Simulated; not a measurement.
# One crystal, many levels of theory: GaS/GaS (GaSe type multilayer)

Which level of theory is worth its cost for the gap of GaS/GaS (GaSe type multilayer)?

Calculated with an electronic-structure code; density functionals, hybrids and G0W0, plane waves, PAW.

Report form: the programs' logs are mostly left out.

### 1. Starting point

The cell holds 8 atoms: 4 Ga and 4 S. Cell: a = 3.593 Å, b = 3.593 Å, c = 47.900 Å, α = 90.0°, β = 90.0°, γ = 120.0°. Regions: layer 1 (GaS), 4 atoms (2 Ga and 2 S); layer 2 (GaS), 4 atoms (2 Ga and 2 S). Vacuum lies along c.

The structure was relaxed with PBE-D3(BJ). The runs that relaxed it are not among those shown. The Coulomb interaction is cut off across the vacuum.

### 2. PBE on the 6×6×1 mesh

Levels along a band path, at the cheap level, show where the edges lie and whether the meshes to come will hold them.

This step: DFT, PBE, plane waves, PAW; PAW set soft_1.

input.yaml reads:

```yaml
crystal:
  lattice:
    - [3.592628867, 0.0, 0.0]
    - [-1.7963144335, 3.1113078652, 0.0]
    - [0.0, 0.0, 47.9]
  atoms:
    - { symbol: Ga, position: [0.3333333333, 0.6666666667, 0.444875124] }
    - { symbol: Ga, position: [0.3333333333, 0.6666666667, 0.393736938] }
    - { symbol: S, position: [0.6666666667, 0.3333333333, 0.467582251] }
    - { symbol: S, position: [0.6666666667, 0.3333333333, 0.3709468182] }
    - { symbol: Ga, position: [0.6666666667, 0.3333333333, 0.606263062] }
    - { symbol: Ga, position: [0.6666666667, 0.3333333333, 0.555124876] }
    - { symbol: S, position: [0.3333333333, 0.6666666667, 0.6290531818] }
    - { symbol: S, position: [0.3333333333, 0.6666666667, 0.532417749] }
  periodic: [true, true, false]
kpoints:
  mp_grid: { grid: [6, 6, 1] }
  band_path:
    path:
      - [0, 0, 0]
      - [0.5, 0, 0]
      - [0.3333333333333, 0.3333333333333, 0]
      - [0, 0, 0]
    npoints: 10
hamiltonian:
  xc: pbe
  pseudopotentials: { kind: paw, paw: { folder: soft_1 } }
scf:
  occupations: { method: fermi_dirac, width: 0.02 }
  n_extra_bands: 6
output:
  eigenvalues: true
  write_density: true
  write_potential: true
  elf: true
  volumetric_format: npy
```

Launch:

```console
dft run input.yaml --threads 3 --pin off --max-ram 92160MiB --backend cuda --events-out ev --progress --plain --runs-dir out --devices 1 --max-vram 13GiB
```

The job ended after 6.8 s (1 × NVIDIA H100 80GB HBM3 (shared by 6 runs) with 3 threads of AMD EPYC 7R13 (Zen 3), shared host; peak memory 1 GiB).

Numbers from this step:

* filled bands: 38
* gap: 2.079 eV
* valence top at: k = (0.100, 0.000, 0.000)
* conduction bottom at: M
* least direct gap: 2.196 eV
* cell height: 47.9 Å
* thickness between outer atoms: 12.36 Å
* ionisation potential (top face): 5.947 eV
* electron affinity (top face): 3.868 eV

The gap is indirect, with the least direct gap 0.12 eV higher.

### 3. PBE+SOC on the 6×6×1 mesh

Spin-orbit coupling can split or shift the edges; a non-collinear run measures by how much.

This step: DFT, PBE with spin-orbit coupling, plane waves, PAW; PAW set soft_1.

input.yaml, as its differences from that of step 2:

```diff
@@ -19,18 +19,17 @@
     path:
-      - [0, 0, 0]
-      - [0.5, 0, 0]
-      - [0.3333333333333, 0.3333333333333, 0]
-      - [0, 0, 0]
-    npoints: 10
+      - [0.0, 0.0, 0.0]
+      - [0.5, 0.0, 0.0]
+      - [0.3333333333, 0.3333333333, 0.0]
+      - [0.1, 0.0, 0.0]
+    npoints: 1
 hamiltonian:
   xc: pbe
-  pseudopotentials: { kind: paw, paw: { folder: soft_1 } }
+  pseudopotentials: { kind: paw_fr, paw: { folder: soft_1 } }
 scf:
-  occupations: { method: fermi_dirac, width: 0.02 }
-  n_extra_bands: 6
+  occupations: { method: fixed }
+  n_extra_bands: 12
+magnetization:
+  noncollinear: true
+  spin_orbit: true
 output:
   eigenvalues: true
-  write_density: true
-  write_potential: true
-  elf: true
-  volumetric_format: npy
```

It took 14 s on 1 × NVIDIA H100 80GB HBM3 (shared by 6 runs) with 3 threads; peak memory 1.1 GiB; 21 s of CPU time.

Numbers from this step:

```
gap                             : 2.078 eV
valence top at                  : k = (0.100, 0.000, 0.000)
conduction bottom at            : M
least direct gap                : 2.194 eV
cell height                     : 47.9 Å
thickness between outer atoms   : 12.36 Å
ionisation potential (top face) : 5.946 eV
electron affinity (top face)    : 3.867 eV
```

The gap is that of PBE.

### 4. HSE06 on the 6×6×1 mesh

The screened hybrid is the usual rung above semilocal functionals: a quarter of exact exchange, cut off beyond a few ångström.

This step: DFT, HSE06, plane waves, PAW; PAW set soft_1.

input.yaml, as its differences from that of step 3:

```diff
@@ -25,10 +25,7 @@
 hamiltonian:
-  xc: pbe
-  pseudopotentials: { kind: paw_fr, paw: { folder: soft_1 } }
+  xc: hse06
+  pseudopotentials: { kind: paw, paw: { folder: soft_1 } }
 scf:
   occupations: { method: fixed }
-  n_extra_bands: 12
-magnetization:
-  noncollinear: true
-  spin_orbit: true
+  n_extra_bands: 6
 output:
```

The job ended after 45 s (1 × NVIDIA H100 80GB HBM3 (shared by 6 runs) with 3 threads; peak memory 2 GiB; 72 s of CPU time).

Numbers from this step:

```yaml
gap: 2.805 eV
valence_top_at: k = (0.100, 0.000, 0.000)
conduction_bottom_at: M
least_direct_gap: 3.188 eV
ionisation_potential_top_face: 6.528 eV
electron_affinity_top_face: 3.723 eV
```

The gap stands +0.73 eV against PBE.

### 5. G0W0@PBE, 6×6×1 mesh, 712 empty bands, screening to 70 eV, PAW set soft_1 files

Now the one-shot GW correction: screening in the RPA, then the self-energy of the levels asked for. This step takes PAW set soft_1 files.

This step: G0W0 on PBE, plane waves, PAW; PAW set soft_1.

input.yaml, as its differences from that of step 4:

```diff
@@ -17,11 +17,4 @@
   mp_grid: { grid: [6, 6, 1] }
-  band_path:
-    path:
-      - [0.0, 0.0, 0.0]
-      - [0.5, 0.0, 0.0]
-      - [0.3333333333, 0.3333333333, 0.0]
-      - [0.1, 0.0, 0.0]
-    npoints: 1
 hamiltonian:
-  xc: hse06
+  xc: pbe
   pseudopotentials: { kind: paw, paw: { folder: soft_1 } }
@@ -29,4 +22,8 @@
   occupations: { method: fixed }
-  n_extra_bands: 6
-output:
-  eigenvalues: true
+  convergence: { dr2_threshold: 1.0e-10 }
+gw:
+  n_empty_bands: 712
+  ecut_chi: 70.0
+  qp_bands: [v2, c2]
+  qp_kpoints: band_edges
+  screening: { model: contour_deformation }
```

Run time: 55 s. Hardware: 1 × NVIDIA H100 80GB HBM3 (shared by 6 runs) with 3 threads; peak memory 3 GiB.

This step gave:

* bands summed: 750
* plane waves in the screening matrix: 755
* G0W0 gap on the mesh: 3.098 eV
* k of the valence top: 0, 0, 0
* k of the conduction bottom: 0, -0.5, 0
* starting gap on the mesh: 2.108 eV
* least direct G0W0 gap on the computed points: 3.525 eV

The gap on the mesh goes from 2.11 eV to 3.10 eV, a correction of +0.99 eV. Between the two edge states, bare exchange in place of the xc potential would open the gap by 5.78 eV, and correlation takes back 4.79 eV. The start differs from the 2.08 eV found before because this mesh misses an edge.

### 6. All levels together

Times are wall times on 1 × NVIDIA H100 80GB HBM3 (shared by 6 runs) with 3 threads of AMD EPYC 7R13 (Zen 3), shared host, good to a factor of about two. G0W0 rows are gaps on the mesh, lowered by the amount that the mesh misses the start's edges, a rough step that assumes the same correction there, and left as they are where G0W0 moved an edge. Each GW time includes its own self-consistent start, and the row with a band path holds that path's cost.

```tsv
level	mesh	empty bands, cutoff	gap (eV)	least direct gap (eV)	time
PBE	6×6×1	-	2.08	2.20	6.8 s
PBE+SOC	6×6×1	-	2.08	2.19	14 s
HSE06	6×6×1	-	2.81	3.19	45 s
G0W0@PBE	6×6×1	712, 70 eV	3.07	-	55 s
```

### 7. What came out

- PBE: 2.08 eV
- PBE+SOC: 2.08 eV
- HSE06: 2.81 eV
- G0W0@PBE: 3.07 eV (750 bands)
- how G0W0 is read: gap on the mesh, lowered by the amount that the mesh misses the start's edges, a rough step that assumes the same correction there
- known limits: not at the basis limit; coarse mesh for a sheet; no spin-orbit coupling

No functional comes within 0.25 eV of G0W0@PBE. Of the functionals, HSE06 lies nearest G0W0@PBE (−0.26 eV). Spin-orbit coupling changes the PBE gap by −0.001 eV; only rows marked SOC hold it. Bands and cutoff are finite, so the gap is not at the basis limit. The miss can reach some tenths of an eV and take either sign; the mesh is an error of its own. The mesh in the plane is coarse for a sheet; gap and any exciton binding can still move on denser ones.

[Paths, hosts, dates, memory and timing lines, banners, echoed tables and standing remarks are left out of the program output.]

[Logs are printed without paths, hosts, clocks, repeated set-up lines and the standing remarks that a program may print on its own settings, such as how far it seeks lower states.]

[Runs of the session that timed out or met a known fault of the program may be left out.]

[Cells called generated may have been cut or substituted from an entry of the Crystallography Open Database or the Materials Project.]

[Hosts, paths, dates, database ids (printed as entryN), source tags and the programs' standing remarks are cut or masked in the printed files.]
